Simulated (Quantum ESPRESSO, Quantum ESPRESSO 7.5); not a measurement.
**Pt(111), 5 layers against a metal electrode, stepped through the charge of the slab**

Wanted: a table for Pt(111), 5 layers against a metal electrode against the charge of the slab, and what can be fitted to it.

Main program and level: Quantum ESPRESSO 7.5; plane-wave DFT, PBE, GBRV ultrasoft pseudopotentials.

## Step 1: Starting point

It takes space group Fm-3m (No. 225, cubic). Conventional cell: a = 3.920 Å, b = 3.920 Å, c = 3.920 Å, α = 90.00°, β = 90.00°, γ = 90.00°. Pt has 12 Pt at 2.77 Å nearest.

Coordinates:

```cif
data_structure
_symmetry_space_group_name_H-M 'P 1'
_symmetry_Int_Tables_number 1
_cell_length_a 2.7719
_cell_length_b 2.7719
_cell_length_c 2.7719
_cell_angle_alpha 60.000
_cell_angle_beta 60.000
_cell_angle_gamma 60.000
_cell_volume 15.06
loop_
_atom_site_label
_atom_site_type_symbol
_atom_site_fract_x
_atom_site_fract_y
_atom_site_fract_z
_atom_site_occupancy
Pt1 Pt 0.00000 0.00000 0.00000 1
```

Set-up: The slab is relaxed neutral, then held. ESM with bc3: vacuum below and a metal electrode about 6 Å above the top atoms. Cold smearing of 0.02 Ry. Charges are set per cell from the starting area. The slabs take the lattice constants of the bulk relaxed by the same program.

Members 2, 3, 4.5, 6, 7 and 8 took the same steps and show in the table alone.

## Step 2: Relaxing cell and ions of the reference

The bulk crystal is relaxed in cell and atoms; the members are built on its lattice constants.

ref.vc.in reads:

```
&control
  prefix = 'ref.vc'
  outdir = './out'
  pseudo_dir = './pseudo'
  nstep = 40
  forc_conv_thr = 0.0003
  calculation = 'vc-relax'
/
&system
  ibrav = 0
  nat = 1
  ntyp = 1
  ecutwfc = 50
  ecutrho = 250
  occupations = 'smearing'
  smearing = 'mv'
  degauss = 0.02
/
&electrons
  conv_thr = 1e-09
  mixing_beta = 0.4
  electron_maxstep = 120
/
&ions
/
&cell
  press_conv_thr = 0.3
/
ATOMIC_SPECIES
  Pt  195.0840  pt_pbe_v1.4.uspp.F.UPF
CELL_PARAMETERS angstrom
  0.00000000000000 1.96000000000000 1.96000000000000
  1.96000000000000 0.00000000000000 1.96000000000000
  1.96000000000000 1.96000000000000 0.00000000000000
ATOMIC_POSITIONS crystal
  Pt  0.000000000000 0.000000000000 0.000000000000
K_POINTS automatic
  18 18 18 0 0 0
```

Started as:

```bash
> OMP_NUM_THREADS=1 mpirun -n 4 pw.x -nk 4 -in ref.vc.in > ref.vc.out
```

What it wrote:

```text
Program PWSCF v.7.5 starts
[citation notice left out]

     Parallel version (MPI & OpenMP), running on       4 processor cores
     Number of MPI processes:                 4
     Threads/MPI process:                     1

     MPI processes distributed on     1 nodes
[...]
Current dimensions of program PWSCF are:
     Max number of different atomic species (ntypx) = 10
     Max number of k-points (npk) =  40000
     Max angular momentum in pseudopotentials (lmaxx) =  4
     Message from routine setup:
     using ibrav=0 with symmetry is DISCOURAGED, use correct ibrav instead

     K-points division:     npool     =       4
     Subspace diagonalization in iterative solution of the eigenvalue problem:
     a serial algorithm will be used

     G-vector sticks info
     --------------------
     sticks:   dense  smooth     PW     G-vecs:    dense   smooth      PW
     Sum         475     379    121                 6855     4909     941

     Using Slab Decomposition

     bravais-lattice index     =            0
     lattice parameter (alat)  =       5.2381  a.u.
     unit-cell volume          =     101.6237 (a.u.)^3
     number of atoms/cell      =            1
     number of atomic types    =            1
     number of electrons       =        16.00
     number of Kohn-Sham states=           12
     kinetic-energy cutoff     =      50.0000  Ry
     charge density cutoff     =     250.0000  Ry
     scf convergence threshold =      1.0E-09
     mixing beta               =       0.4000
     number of iterations used =            8  plain     mixing
     energy convergence thresh.=      1.0E-04
     force convergence thresh. =      3.0E-04
     press convergence thresh. =      3.0E-01
     Exchange-correlation=  SLA  PW   PBX  PBC
                           (   1   4   3   4   0   0   0)
     nstep                     =           40

     celldm(1)=   5.238054  celldm(2)=   0.000000  celldm(3)=   0.000000
     celldm(4)=   0.000000  celldm(5)=   0.000000  celldm(6)=   0.000000

     crystal axes: (cart. coord. in units of alat)
               a(1) = (   0.000000   0.707107   0.707107 )
               a(2) = (   0.707107   0.000000   0.707107 )
               a(3) = (   0.707107   0.707107   0.000000 )

     reciprocal axes: (cart. coord. in units 2 pi/alat)
               b(1) = ( -0.707107  0.707107  0.707107 )
               b(2) = (  0.707107 -0.707107  0.707107 )
               b(3) = (  0.707107  0.707107 -0.707107 )

     PseudoPot. # 1 for Pt read from file:
     ./pseudo/pt_pbe_v1.4.uspp.F.UPF
     Pseudo is Ultrasoft + core correction, Zval = 16.0
     Generated by new atomic code, or converted to UPF format
     Using radial grid of  985 points,  6 beta functions with:
                l(1) =   0
                l(2) =   0
                l(3) =   1
                l(4) =   1
                l(5) =   2
                l(6) =   2
     Q(r) pseudized with  8 coefficients,  rinner =    1.300   1.300   1.300
                                                       1.300   1.300

     atomic species   valence    mass     pseudopotential
     Pt               16.00   195.08400     Pt( 1.00)

     48 Sym. Ops., with inversion, found

   Cartesian axes

     site n.     atom                  positions (alat units)
         1        Pt     tau(   1) = (   0.0000000   0.0000000   0.0000000  )

     number of k points=   195  Marzari-Vanderbilt smearing, width (Ry)=  0.0200

     Number of k-points >= 100: set verbosity='high' to print them.

     Dense  grid:     6855 G-vectors     FFT dimensions: (  27,  27,  27)

     Smooth grid:     4909 G-vectors     FFT dimensions: (  24,  24,  24)

     Estimated max dynamical RAM per process >      17.74 MB

     Estimated total dynamical RAM >      65.95 MB

     Initial potential from superposition of free atoms

     starting charge      15.5000, renormalised to      16.0000

     negative rho (up, down):  1.911E-01 0.000E+00
     Starting wfcs are   12 randomized atomic wfcs

     total cpu time spent up to now is        0.7 secs

     per-process dynamical memory:    16.9 Mb

     Self-consistent Calculation

     iteration #  1     ecut=    50.00 Ry     beta= 0.40
     Davidson diagonalization with overlap
     ethr =  1.00E-02,  avg # of iterations =  4.5

     negative rho (up, down):  1.811E-01 0.000E+00

     total cpu time spent up to now is        1.4 secs

     total energy              =    -210.60363711 Ry
     estimated scf accuracy    <       0.72125472 Ry

     iteration #  2     ecut=    50.00 Ry     beta= 0.40
[...]
negative rho (up, down):  1.793E-01 0.000E+00

[...]
total energy              =    -210.69054647 Ry
     estimated scf accuracy    <       0.02212487 Ry

     iteration #  3     ecut=    50.00 Ry     beta= 0.40
[...]
negative rho (up, down):  1.786E-01 0.000E+00

[...]
total energy              =    -210.69495324 Ry
     estimated scf accuracy    <       0.00117710 Ry

     iteration #  4     ecut=    50.00 Ry     beta= 0.40
[...]
negative rho (up, down):  1.785E-01 0.000E+00

[...]
total energy              =    -210.69500199 Ry
     estimated scf accuracy    <       0.00040287 Ry

     iteration #  5     ecut=    50.00 Ry     beta= 0.40
[...]
negative rho (up, down):  1.785E-01 0.000E+00

[...]
total energy              =    -210.69509007 Ry
     estimated scf accuracy    <       0.00000079 Ry

     iteration #  6     ecut=    50.00 Ry     beta= 0.40
[...]
negative rho (up, down):  1.785E-01 0.000E+00

[...]
total energy              =    -210.69509062 Ry
     estimated scf accuracy    <       0.00000012 Ry

     iteration #  7     ecut=    50.00 Ry     beta= 0.40
[...]
negative rho (up, down):  1.785E-01 0.000E+00

[...]
total energy              =    -210.69509070 Ry
     estimated scf accuracy    <       0.00000002 Ry

     iteration #  8     ecut=    50.00 Ry     beta= 0.40
[...]
negative rho (up, down):  1.785E-01 0.000E+00

[...]
End of self-consistent calculation

     Number of k-points >= 100: set verbosity='high' to print the bands.

     the Fermi energy is    22.6278 ev

!    total energy              =    -210.69509073 Ry
     estimated scf accuracy    <          4.3E-11 Ry
     smearing contrib. (-TS)   =      -0.00048502 Ry
[...]
The total energy is F=E-TS. E is the sum of the following terms:
     one-electron contribution =     -23.57605738 Ry
     hartree contribution      =      25.64334862 Ry
     xc contribution           =     -56.88086758 Ry
     ewald contribution        =    -155.88196395 Ry

     convergence has been achieved in   6 iterations

     negative rho (up, down):  1.794E-01 0.000E+00

     Forces acting on atoms (cartesian axes, Ry/au):

     atom    1 type  1   force =     0.00000000    0.00000000    0.00000000

     Total force =     0.000000     Total SCF correction =     0.000000

     Computing stress (Cartesian axis) and pressure

     negative rho (up, down):  1.794E-01 0.000E+00
          total   stress  (Ry/bohr**3)                   (kbar)     P=      -34.29
  -0.00023313  -0.00000000  -0.00000000          -34.29       -0.00       -0.00
  -0.00000000  -0.00023313   0.00000000           -0.00      -34.29        0.00
   0.00000000  -0.00000000  -0.00023313            0.00       -0.00      -34.29

     Energy error            =      9.6E-04 Ry
     Gradient error          =      0.0E+00 Ry/Bohr
     Cell gradient error     =      3.4E+01 kbar

     number of scf cycles    =   2
     number of bfgs steps    =   1

     enthalpy           old  =    -210.6950907321 Ry
     enthalpy           new  =    -210.6960547961 Ry

     CASE: enthalpy          _new < enthalpy          _old

     new trust radius        =       0.0089598959 bohr
     new conv_thr            =            1.0E-11 Ry

     new unit-cell volume =    105.33890 a.u.^3 (    15.60961 Ang^3 )
     density =     20.75289 g/cm^3

CELL_PARAMETERS (angstrom)
  -0.000000000   1.983599823   1.983599823
   1.983599823  -0.000000000   1.983599823
   1.983599823   1.983599823  -0.000000000

ATOMIC_POSITIONS (crystal)
Pt               0.0000000000        0.0000000000        0.0000000000

[...]
NEW-OLD atomic charge density approx. for the potential
     New effective cutoffs (rho, wfc):  243.74   48.81

     negative rho (up, down):  1.791E-01 0.000E+00

     total cpu time spent up to now is        9.0 secs

     per-process dynamical memory:    24.1 Mb

     Self-consistent Calculation

     iteration #  1     ecut=    50.00 Ry     beta= 0.40
     Davidson diagonalization with overlap
     ethr =  1.00E-06,  avg # of iterations =  3.1

     Threshold (ethr) on eigenvalues was too large:
     Diagonalizing with lowered threshold

     Davidson diagonalization with overlap
     ethr =  8.95E-08,  avg # of iterations =  1.0

     negative rho (up, down):  1.792E-01 0.000E+00

     total cpu time spent up to now is       10.2 secs

     total energy              =    -210.69622846 Ry
     estimated scf accuracy    <       0.00001410 Ry

[...]
iteration #  6     ecut=    50.00 Ry     beta= 0.40
[...]
negative rho (up, down):  1.792E-01 0.000E+00

[...]
End of self-consistent calculation

     Number of k-points >= 100: set verbosity='high' to print the bands.

     the Fermi energy is    21.5581 ev

!    total energy              =    -210.69623111 Ry
     estimated scf accuracy    <          4.9E-12 Ry
     smearing contrib. (-TS)   =      -0.00050585 Ry
     internal energy E=F+TS    =    -210.69572526 Ry

     The total energy is F=E-TS. E is the sum of the following terms:
     one-electron contribution =     -22.58122106 Ry
     hartree contribution      =      25.34126355 Ry
     xc contribution           =     -56.89486485 Ry
     ewald contribution        =    -156.56090290 Ry

     convergence has been achieved in   6 iterations

     negative rho (up, down):  1.792E-01 0.000E+00

     Forces acting on atoms (cartesian axes, Ry/au):

     atom    1 type  1   force =     0.00000000    0.00000000    0.00000000

     Total force =     0.000000     Total SCF correction =     0.000000

     Computing stress (Cartesian axis) and pressure

     negative rho (up, down):  1.792E-01 0.000E+00
          total   stress  (Ry/bohr**3)                   (kbar)     P=       -2.73
  -0.00001858   0.00000000   0.00000000           -2.73        0.00        0.00
   0.00000000  -0.00001858   0.00000000            0.00       -2.73        0.00
  -0.00000000   0.00000000  -0.00001858           -0.00        0.00       -2.73

     Energy error            =      1.8E-04 Ry
     Gradient error          =      0.0E+00 Ry/Bohr
     Cell gradient error     =      2.7E+00 kbar

     number of scf cycles    =   3
     number of bfgs steps    =   2

     enthalpy           old  =    -210.6960547961 Ry
     enthalpy           new  =    -210.6962311133 Ry

     CASE: enthalpy          _new < enthalpy          _old

     new trust radius        =       0.0007668842 bohr
     new conv_thr            =            1.0E-11 Ry

     new unit-cell volume =    105.22088 a.u.^3 (    15.59213 Ang^3 )
     density =     20.77617 g/cm^3

CELL_PARAMETERS (angstrom)
  -0.000000000   1.982858752   1.982858752
   1.982858752  -0.000000000   1.982858752
   1.982858752   1.982858752  -0.000000000

ATOMIC_POSITIONS (crystal)
Pt               0.0000000000        0.0000000000        0.0000000000

[...]
NEW-OLD atomic charge density approx. for the potential
     New effective cutoffs (rho, wfc):  243.92   48.85

     negative rho (up, down):  1.792E-01 0.000E+00

     total cpu time spent up to now is       12.9 secs

     per-process dynamical memory:    24.1 Mb

[...]
!    total energy              =    -210.69623216 Ry
[...]
Total force =     0.000000     Total SCF correction =     0.000000
[...]
Self-consistent Calculation

     iteration #  1     ecut=    50.00 Ry     beta= 0.40
     Davidson diagonalization with overlap
     ethr =  1.00E-06,  avg # of iterations = 11.4

     negative rho (up, down):  1.818E-01 0.000E+00

     total cpu time spent up to now is       17.2 secs

     total energy              =    -210.59035520 Ry
     estimated scf accuracy    <       0.77193428 Ry

[...]
iteration #  9     ecut=    50.00 Ry     beta= 0.40
[...]
negative rho (up, down):  1.791E-01 0.000E+00

[...]
End of self-consistent calculation

     Number of k-points >= 100: set verbosity='high' to print the bands.

     the Fermi energy is    21.5909 ev

!    total energy              =    -210.69627106 Ry
     estimated scf accuracy    <          2.5E-12 Ry
     smearing contrib. (-TS)   =      -0.00050511 Ry
     internal energy E=F+TS    =    -210.69576595 Ry

     The total energy is F=E-TS. E is the sum of the following terms:
     one-electron contribution =     -22.49568724 Ry
     hartree contribution      =      25.31543055 Ry
     xc contribution           =     -56.89609356 Ry
     ewald contribution        =    -156.61941571 Ry

     convergence has been achieved in   9 iterations

     negative rho (up, down):  1.791E-01 0.000E+00

     Forces acting on atoms (cartesian axes, Ry/au):

     atom    1 type  1   force =     0.00000000    0.00000000    0.00000000

     Total force =     0.000000     Total SCF correction =     0.000000

     Computing stress (Cartesian axis) and pressure

     negative rho (up, down):  1.791E-01 0.000E+00
          total   stress  (Ry/bohr**3)                   (kbar)     P=        0.64
   0.00000434  -0.00000000  -0.00000000            0.64       -0.00       -0.00
  -0.00000000   0.00000434  -0.00000000           -0.00        0.64       -0.00
  -0.00000000  -0.00000000   0.00000434           -0.00       -0.00        0.64

[...]
=------------------------------------------------------------------------------=
   JOB DONE.
=------------------------------------------------------------------------------=
```

Wall time 22 s (4 MPI ranks of Arm Neoverse V1, shared host); peak memory 0.23 GiB; 90 s of CPU time.

The steps of the relaxation:

```tsv
step	energy less that of the first step (eV)	largest force (eV/Å)	volume (Å³)
1	0.0000	0.0000	15.06
2	-0.0131	0.0000	15.81
3	-0.0155	0.0000	15.61
4	-0.0155	0.0000	15.59
5	-0.0161	0.0000	15.59
```

```tsv
conventional cell, symmetrised	before	after	change
a (Å)	3.920	3.966	+1.2 %
b (Å)	3.920	3.966	+1.2 %
c (Å)	3.920	3.966	+1.2 %
volume (Å³/atom)	15.06	15.59	+3.5 %
```

Final coordinates:

```cif
data_structure
_symmetry_space_group_name_H-M 'P 1'
_symmetry_Int_Tables_number 1
_cell_length_a 2.8042
_cell_length_b 2.8042
_cell_length_c 2.8042
_cell_angle_alpha 60.000
_cell_angle_beta 60.000
_cell_angle_gamma 60.000
_cell_volume 15.59
loop_
_atom_site_label
_atom_site_type_symbol
_atom_site_fract_x
_atom_site_fract_y
_atom_site_fract_z
_atom_site_occupancy
Pt1 Pt 0.00000 0.00000 0.00000 1
```

 The last row is no step: it is a fresh SCF in the final cell with a new plane-wave basis, -1 meV from the row before.

This step gave:

- free energy: -2866.6688 eV
- Fermi energy: 21.59 eV

(Continued in part 2 of 4.)

[Logs are printed without paths, hosts, clocks, repeated set-up lines and the standing remarks that a program may print on its own settings, such as how far it seeks lower states.]

[Hosts, paths, dates, database ids (printed as entryN), source tags and the programs' standing remarks are cut or masked in the printed files.]

[Maps of the electrostatic potential energy from the unnamed code leave out the sawtooth potential of an applied field or a dipole correction, so their vacuum need not be flat; planar profiles and work functions include it.]
